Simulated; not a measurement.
# Pd(111) / 4 layers Re(0001) / Pd(111): conductance against the smearing width

Aim: how far does the smearing width move the conductance of Pd(111) / 4 layers Re(0001) / Pd(111), and what does each rung cost?

Program: an electronic-structure code. Level of theory: plane-wave DFT, PBE, PAW files; ballistic transport by layer matching (Landauer), zero bias. Results are calculated unless marked as measured.

**1. Starting point**

The cell holds 14 atoms: 10 Pd and 4 Re. Its edges and angles: a = 2.751 Å, b = 2.751 Å, c = 31.441 Å, α = 90.0°, β = 90.0°, γ = 120.0°. It derives from Pd and Re. Regions: lead, 10 atoms (10 Pd); films, 4 atoms (4 Re). The structure is stacked along c, and the current runs across the ab planes.

**2. Rung 1**

This rung of a ladder sets the smearing width to 0.4 eV, coarser than advised. Energies from -0.27 to 0.27 eV in steps of 0.036 eV cover the slope of the Fermi function at 300 K, so the program can form a conductance.

File input.yaml:

```yaml
crystal:
  lattice:
    - [2.7505039575, 0.0, 0.0]
    - [-1.3752519787, 2.3820063004, 0.0]
    - [0.0, 0.0, 31.441049758]
  atoms:
    - { symbol: Pd, position: [0.0, 0.0, 0.0357140918] }
    - { symbol: Pd, position: [0.3333333333, 0.6666666667, 0.1071422755] }
    - { symbol: Pd, position: [0.6666666667, 0.3333333333, 0.1785704592] }
    - { symbol: Pd, position: [0.0, 0.0, 0.2499986429] }
    - { symbol: Re, position: [0.3333333333, 0.6666666667, 0.3214275051] }
    - { symbol: Re, position: [0.6666666667, 0.3333333333, 0.3928570459] }
    - { symbol: Re, position: [0.3333333333, 0.6666666667, 0.4642865867] }
    - { symbol: Re, position: [0.6666666667, 0.3333333333, 0.5357161275] }
    - { symbol: Pd, position: [0.0, 0.0, 0.6071449898] }
    - { symbol: Pd, position: [0.3333333333, 0.6666666667, 0.6785731735] }
    - { symbol: Pd, position: [0.6666666667, 0.3333333333, 0.7500013571] }
    - { symbol: Pd, position: [0.0, 0.0, 0.8214295408] }
    - { symbol: Pd, position: [0.3333333333, 0.6666666667, 0.8928577245] }
    - { symbol: Pd, position: [0.6666666667, 0.3333333333, 0.9642859082] }
kpoints:
  mp_grid: { grid: [13, 13, 1] }
hamiltonian:
  xc: pbe
scf:
  occupations: { method: fermi_dirac, width: 0.4 }
output:
  transmission:
    leads: [[0, 1]]
    kmesh: [20, 20]
    e_range: [-0.27, 0.27]
    de: 0.036
```

Started as:

```sh
$ dft run input.yaml --threads 4 --pin off --max-ram 8192MiB --backend cpu --events-out ev --progress --plain --runs-dir out
```

Numbers of over 12 decimals in the logs are rounded to 6 here.

The program printed:

```text
band count auto-derived: 156 (N_el = 240.0; filled up to band 120; 144 by the electrons, moments and atoms)
Engine: dft, aarch64-unknown-linux-gnu
Pseudopotentials: kind: paw
Pseudopotential: Pd, paw, valence charge 18, recommended cutoff 420 eV (normal), Pd.paw
Pseudopotential: Re, paw, valence charge 15, recommended cutoff 420 eV (normal), Re.paw
Functional definition: PBE
  parameter kappa = 0.804
  parameter beta = 0.066725
  exchange = pbe_x(kappa = kappa, mu = beta*pi^2/3)
  correlation = pbe_c(beta = beta)
Crystal: 14 atoms, lattice volume = 205.993 Å³
Basis set: ecut = 420 eV, 4035 PW (Γ)
Bands: 156, of which v1, the nominal top of the filled ones, is band 120 counted from 1 (119 counted from 0)
Symmetry: 12 space group operations
Space group: P-3m1 (ITA 164), of the structure as read, at distance tolerance 5.9e-5 Å
k-points: 21 of 169
Non-local potential: Pd, projectors of the file, l = 0: 2, l = 1: 2, l = 2: 2, l = 3: 1
Non-local potential: Re, projectors of the file, l = 0: 3, l = 1: 2, l = 2: 2, l = 3: 1
PAW form: soft (Blöchl's): semilocal exchange-correlation on the pseudo side does not see the compensation charge
PAW one-centre angular grid: Pd, 590 points (default); XC on 64 Gauss nodes
PAW one-centre angular grid: Re, 590 points (default); XC on 64 Gauss nodes
Initial density: superposition of atomic densities (neutral atoms: chi_scale 0, normalization atom), corrected by the library's trained network
Initial wavefunctions: pseudopotential atomic-orbital guess
Functional: x = pbe(κ = 0.804, μ = 0.219515), c = pbe(β = 0.066725)
SCF iter   1: F=—  HF=-113205.054836 eV  |F-HF|=—  |Δ(HF+E_count)|=         —  Δρ=2.27e-2  dr2=8.39e1  ethr=1.77e-3  ⟨swp⟩=5.3  Hψ=11478  notcnv=0  defer=18
preconditioner: auto → Kerker (q_TF=auto, 2.799 Å⁻¹)  [metal: Δε(μ)=0.026 eV  Ē_g=9.860 eV  σ=0.400 eV  W_gap=0.02  n_scr=82 (ndim 8)  ℏωp=29.3 eV  f_vac=0.000  D(μ)=14.56/eV (n_scr^D=184)]
SCF iter   2: F=—  HF=-113204.889495 eV  |F-HF|=—  |Δ(HF+E_count)|=   1.65e-1  Δρ=1.24e-2  dr2=3.44e1  ethr=1.77e-3  ⟨swp⟩=1.0  Hψ=3782  notcnv=0  defer=16
SCF iter   3: F=—  HF=-113204.769829 eV  |F-HF|=—  |Δ(HF+E_count)|=   1.20e-1  Δρ=2.12e-3  dr2=1.31e0  ethr=1.77e-3  ⟨swp⟩=1.0  Hψ=3216  notcnv=0  defer=16
SCF iter   4: F=—  HF=-113204.763530 eV  |F-HF|=—  |Δ(HF+E_count)|=   6.30e-3  Δρ=7.76e-4  dr2=2.32e-2  ethr=5.45e-4  ⟨swp⟩=1.0  Hψ=3780  notcnv=0  defer=16
SCF iter   5: F=—  HF=-113204.762916 eV  |F-HF|=—  |Δ(HF+E_count)|=   6.14e-4  Δρ=2.44e-4  dr2=4.58e-3  ethr=9.65e-6  ⟨swp⟩=1.0  Hψ=3214  notcnv=0  defer=16
SCF iter   6: F=—  HF=-113204.762863 eV  |F-HF|=—  |Δ(HF+E_count)|=   5.35e-5  Δρ=5.96e-5  dr2=1.68e-4  ethr=1.91e-6  ⟨swp⟩=1.0  Hψ=3214  notcnv=0  defer=16
SCF iter   7: F=—  HF=-113204.762847 eV  |F-HF|=—  |Δ(HF+E_count)|=   1.57e-5  Δρ=3.37e-5  dr2=3.56e-5  ethr=6.98e-8  ⟨swp⟩=1.0  Hψ=3214  notcnv=0  defer=16
SCF iter   8: F=—  HF=-113204.763256 eV  |F-HF|=—  |Δ(HF+E_count)|=   4.09e-4  Δρ=1.02e-5  dr2=1.96e-6  ethr=1.49e-8  ⟨swp⟩=1.0  Hψ=3214  notcnv=0  defer=16
SCF iter   9: F=—  HF=-113204.763256 eV  |F-HF|=—  |Δ(HF+E_count)|=   3.12e-8  Δρ=2.11e-6  dr2=1.04e-7  ethr=8.17e-10  ⟨swp⟩=1.0  Hψ=3214  notcnv=0  defer=16
SCF iter  10: F=-113204.763256 eV  HF=-113204.763256 eV  |F-HF|=3.22e-9  |Δ(HF+E_count)|=   1.88e-9  Δρ=4.29e-7  dr2=3.52e-9  ethr=4.17e-11  ⟨swp⟩=6.7  Hψ=7265  notcnv=0
SCF 1 converged in 10 iterations: F = -113204.763256 eV  dr2 = 3.52e-9
  greatest PAW one-centre occupation: 1.000 electrons in one spin orbital (limit 2), on the Re atom at site 6 (counted from 0), in its partial waves of l = 0
transmission: 234 of 2332 steps passed
transmission: 468 of 2332 steps passed
[...]
transmission: 2332 of 2332 steps passed
SCF converged after 10 iterations
Free energy (F): -113204.763256 eV
Harris-Foulkes:  -113204.763256 eV  (|F-HF|=3.22e-9)
Internal energy: -113197.508074 eV  (E = F + TS)
E sigma→0 (E₀):  -113201.135665 eV
Entropy (-TS):   -7.255182 eV (-518.227 meV/atom)
Fermi energy:    21.360715 eV
--- Per-component energies (eV) ---
  E_band       = -1605.614758
  E_kinetic    = 7305.800858
  E_local      = -25962.976213  (includes V_loc(G=0)·N_el)
  E_nonlocal   = 2365.723074
  E_hartree    = 10944.406885
  E_xc         = -3305.381495
  E_vxc        = -3336.454144  (∫ρ·V_xc dr)
  E_paw        = -72137.481483  (= ΣΔE_a)
  E_vpaw       = -3866.522222  (= ΣTr[D̂ρ^β])
  E_aug_tail   = 0.002058  (compensation charges beyond the density's cutoff)
  E_ewald      = -32407.601759
  E_smearing   = -7.255182  (= −TS)
  E_closure    = 0.000000  (closes the sum)
  Σ components = -113204.763256   (vs F -113204.763256, Δ=0.00e0)
--- Band table (eV; the first three rows and the last of 21) ---
  k-point 0: bands = [... 116 lower, 19.9189, 20.1669, 20.1669, 20.2459, 20.2459, 20.4981, 20.4981, 20.5900, ... 32 higher]
  k-point 1: bands = [... 116 lower, 20.0137, 20.0862, 20.1026, 20.1635, 20.2162, 20.4498, 20.4629, 20.4884, ... 32 higher]
  k-point 2: bands = [... 116 lower, 20.0614, 20.2279, 20.2621, 20.3250, 20.3882, 20.5106, 20.5579, 20.7754, ... 32 higher]
  k-point 20: bands = [... 116 lower, 20.9877, 21.0542, 21.0621, 21.1099, 21.6876, 23.3381, 23.4983, 23.6353, ... 32 higher]
--- Transmission ---
  basis      : 55 plane waves across, 53 finite elements along
  points     : 44, standing for a mesh of 20 x 20
  filling    : by the input's occupations and mesh, since the crystals that have channels conduct as metals do. If one of these is a semiconductor, that mesh has misplaced its level
  energies   : 16 from -0.270000 to 0.270000 eV about the Fermi level, 0.036000 eV apart; the leads are filled to 0.000000 eV, and channels, transmission and decay are at 0.018000 eV
  crystal 0  : Pd1, at the sites [0, 1], period 2.2458 Å, over 22.46 Å; its Hamiltonian steps by up to 0.5 meV
    offset         : up to 0.0000 Å between an atom of the period and one for which it stands
    filled         : the energies don't show the level at which it is neutral, so that its conductances can be far off (widen output.transmission.e_range or lay more layers, and without a second SCF fill by fermi_dirac at their temperature on more k-points)
    channels       : 4.975000e-1 a spin
    conductance    : 7.1366e14 S/m² at 300 K; may be off by some 0.0 % by where its bands' edges are placed, 10.7 % from the k-mesh
    slowest decay  : 0.0285 /Å at (0.5000, 0.0000)
  junction   : crystal 0 to crystal 0, -1.55 to 27.65 Å
    transmission   : 1.999754e-1 a spin
    conductance    : 2.7143e14 S/m² at 300 K (2.8863e14 on every other point, 2.7054e14 on every other energy)
    error estimate : 0.3 % from the energy spacing and 1.5 % from band edges of the leads and from resonances (wavevectors taken as independent; lower de), 17.1 % from the k-mesh, 1.1 % from the steps of its leads' Hamiltonians or their offsets (lay more layers)
    resistance     : 2.2830e-3 Ω µm² beyond half of each lead's own
```

Run time: 44 s. Hardware: 4 threads of Arm Neoverse V1, shared host; peak memory 1.1 GiB; 2.4 min of CPU time.

The column dr2 measures how far the density is from self-consistency, as an energy; F and HF (Harris–Foulkes) agree once it is small.

The run finished; it serves as a test, and its numbers are not taken as the result.

**3. Rung 2**

This rung of a ladder sets the smearing width to 0.2 eV, coarser than advised.

input.yaml: that of step 2 with these lines changed.

```diff
@@ -25,3 +25,3 @@
 scf:
-  occupations: { method: fermi_dirac, width: 0.4 }
+  occupations: { method: fermi_dirac, width: 0.2 }
 output:
```

The program printed:

```text
[...]
Crystal: 14 atoms, lattice volume = 205.993 Å³
Basis set: ecut = 420 eV, 4035 PW (Γ)
Bands: 148, of which v1, the nominal top of the filled ones, is band 120 counted from 1 (119 counted from 0)
Symmetry: 12 space group operations
[...]
k-points: 21 of 169
[...]
SCF iter   1: F=—  HF=-113202.014177 eV  |F-HF|=—  |Δ(HF+E_count)|=         —  Δρ=1.91e-2  dr2=5.72e1  ethr=1.77e-3  ⟨swp⟩=5.2  Hψ=11004  notcnv=0  defer=51
[...]
SCF iter   9: F=-113201.840295 eV  HF=-113201.840295 eV  |F-HF|=6.16e-8  |Δ(HF+E_count)|=   4.05e-8  Δρ=2.11e-6  dr2=6.50e-8  ethr=4.17e-11  ⟨swp⟩=8.0  Hψ=8907  notcnv=0
SCF 1 converged in 9 iterations: F = -113201.840295 eV  dr2 = 6.50e-8
[...]
transmission: 234 of 2332 steps passed
transmission: 468 of 2332 steps passed
[...]
transmission: 2332 of 2332 steps passed
SCF converged after 9 iterations
Free energy (F): -113201.840295 eV
[...]
Internal energy: -113199.650004 eV  (E = F + TS)
E sigma→0 (E₀):  -113200.745150 eV
Entropy (-TS):   -2.190291 eV (-156.449 meV/atom)
Fermi energy:    21.225595 eV
[...]
--- Band table (eV; the first three rows and the last of 21) ---
  k-point 0: bands = [... 116 lower, 19.9573, 20.1908, 20.1908, 20.2147, 20.2147, 20.4677, 20.4677, 20.6269, ... 24 higher]
  k-point 1: bands = [... 116 lower, 20.0401, 20.1075, 20.1352, 20.1767, 20.2099, 20.4317, 20.4618, 20.4619, ... 24 higher]
  k-point 2: bands = [... 116 lower, 20.1050, 20.2135, 20.2517, 20.2994, 20.3766, 20.5104, 20.5702, 20.7356, ... 24 higher]
  k-point 20: bands = [... 116 lower, 20.9809, 21.0274, 21.0469, 21.1216, 21.6167, 23.2638, 23.4235, 23.5563, ... 24 higher]
--- Transmission ---
  basis      : 55 plane waves across, 53 finite elements along
  points     : 44, standing for a mesh of 20 x 20
[...]
filled         : 110.8 meV over the level at which it is neutral
    channels       : 9.325000e-1 a spin
[...]
slowest decay  : 0.0509 /Å at (0.3000, 0.1000)
  junction   : crystal 0 to crystal 0, -1.55 to 27.65 Å
    transmission   : 4.290864e-1 a spin
[...]
resistance     : 1.1802e-3 Ω µm² beyond half of each lead's own
```

The job ended after 48 s (4 threads; peak memory 1.1 GiB; 2.6 min of CPU time).

The run finished; it serves as a test, and its numbers are not taken as the result.

**4. Rung 3**

This rung of a ladder sets the smearing width to 0.1 eV.

input.yaml: that of step 3 with these lines changed.

```diff
@@ -25,3 +25,3 @@
 scf:
-  occupations: { method: fermi_dirac, width: 0.2 }
+  occupations: { method: fermi_dirac, width: 0.1 }
 output:
```

The program printed:

```text
[...]
Crystal: 14 atoms, lattice volume = 205.993 Å³
Basis set: ecut = 420 eV, 4035 PW (Γ)
Bands: 144, of which v1, the nominal top of the filled ones, is band 120 counted from 1 (119 counted from 0)
Symmetry: 12 space group operations
[...]
k-points: 21 of 169
[...]
SCF iter   1: F=—  HF=-113201.107908 eV  |F-HF|=—  |Δ(HF+E_count)|=         —  Δρ=2.00e-2  dr2=5.52e1  ethr=1.77e-3  ⟨swp⟩=5.1  Hψ=10342  notcnv=0  defer=95
[...]
SCF iter  10: F=-113200.954442 eV  HF=-113200.954442 eV  |F-HF|=5.27e-9  |Δ(HF+E_count)|=   3.32e-9  Δρ=5.62e-7  dr2=5.60e-9  ethr=4.17e-11  ⟨swp⟩=7.4  Hψ=5700  notcnv=0
SCF 1 converged in 10 iterations: F = -113200.954442 eV  dr2 = 5.60e-9
[...]
transmission: 234 of 2332 steps passed
transmission: 468 of 2332 steps passed
[...]
transmission: 2332 of 2332 steps passed
SCF converged after 10 iterations
Free energy (F): -113200.954442 eV
[...]
Internal energy: -113200.297176 eV  (E = F + TS)
E sigma→0 (E₀):  -113200.625809 eV
Entropy (-TS):   -0.657266 eV (-46.948 meV/atom)
Fermi energy:    21.180549 eV
[...]
--- Band table (eV; the first three rows and the last of 21) ---
  k-point 0: bands = [... 116 lower, 19.9687, 20.1977, 20.1977, 20.2068, 20.2068, 20.4625, 20.4625, 20.6425, ... 20 higher]
  k-point 1: bands = [... 116 lower, 20.0534, 20.1169, 20.1491, 20.1793, 20.2097, 20.4311, 20.4540, 20.4596, ... 20 higher]
  k-point 2: bands = [... 116 lower, 20.1170, 20.2062, 20.2519, 20.2945, 20.3846, 20.5137, 20.5668, 20.7289, ... 20 higher]
  k-point 20: bands = [... 116 lower, 20.9978, 21.0219, 21.0421, 21.1370, 21.5939, 23.2395, 23.3990, 23.5299, ... 20 higher]
--- Transmission ---
  basis      : 55 plane waves across, 53 finite elements along
  points     : 44, standing for a mesh of 20 x 20
[...]
filled         : 47.2 meV over the level at which it is neutral
    channels       : 1.292500e0 a spin
[...]
slowest decay  : 0.1761 /Å at (0.3500, 0.3000)
  junction   : crystal 0 to crystal 0, -1.55 to 27.65 Å
    transmission   : 5.011823e-1 a spin
[...]
resistance     : 1.1070e-3 Ω µm² beyond half of each lead's own
```

Wall time 54 s (4 threads); peak memory 1.1 GiB; 2.9 min of CPU time.

This step gave:

* free energy: -113200.9544 eV
* energy at zero smearing: -113200.6258 eV
* Fermi energy: 21.18 eV
* cell area: 6.552 Å²
* step of the lead's potential: 5.3 meV
* ballistic conductance of the lead: 1.56e15 S/m²
* estimated errors of the lead's conductance: 0, 5, 15.7 % (band edges, k-mesh, distance from neutral)
* lead conductance per cell: 1.317 G₀
* conductance of the junction: 5.72e14 S/m²
* junction conductance per cell: 0.4835 G₀
* estimated errors of the junction's conductance: 0.9, 2.3, 9.6, 11.9, 2 % (energy step, band edges, k-mesh, leads' steps, distance from neutral)
* area resistance that the stack adds (contact term taken off, spin by spin): 1.107 fΩ m²

Per spin. The transmission, zone mean by energy, zero at the Fermi level:

```
energy (eV)  transmission, zone mean
     -0.270                    0.543
     -0.234                    0.550
     -0.198                    0.593
     -0.162                    0.543
     -0.126                    0.549
     -0.090                    0.505
     -0.054                    0.487
     -0.018                    0.477
      0.018                    0.501
      0.054                    0.462
      0.090                    0.423
      0.126                    0.333
      0.162                    0.241
      0.198                    0.158
      0.234                    0.123
      0.270                    0.167
```

The lead's potential steps by 5.3 meV from period to period, small in itself. The program estimates the junction's conductance to 9.6 % from the k-mesh, 2 % from the leads' distance from neutral and 12 % from their steps.

(Part 1 of 2 ends here.)

[Logs are printed without paths, hosts, clocks, repeated set-up lines and the standing remarks that a program may print on its own settings, such as how far it seeks lower states.]

[Hosts, paths, dates, database ids (printed as entryN), source tags and the programs' standing remarks are cut or masked in the printed files.]
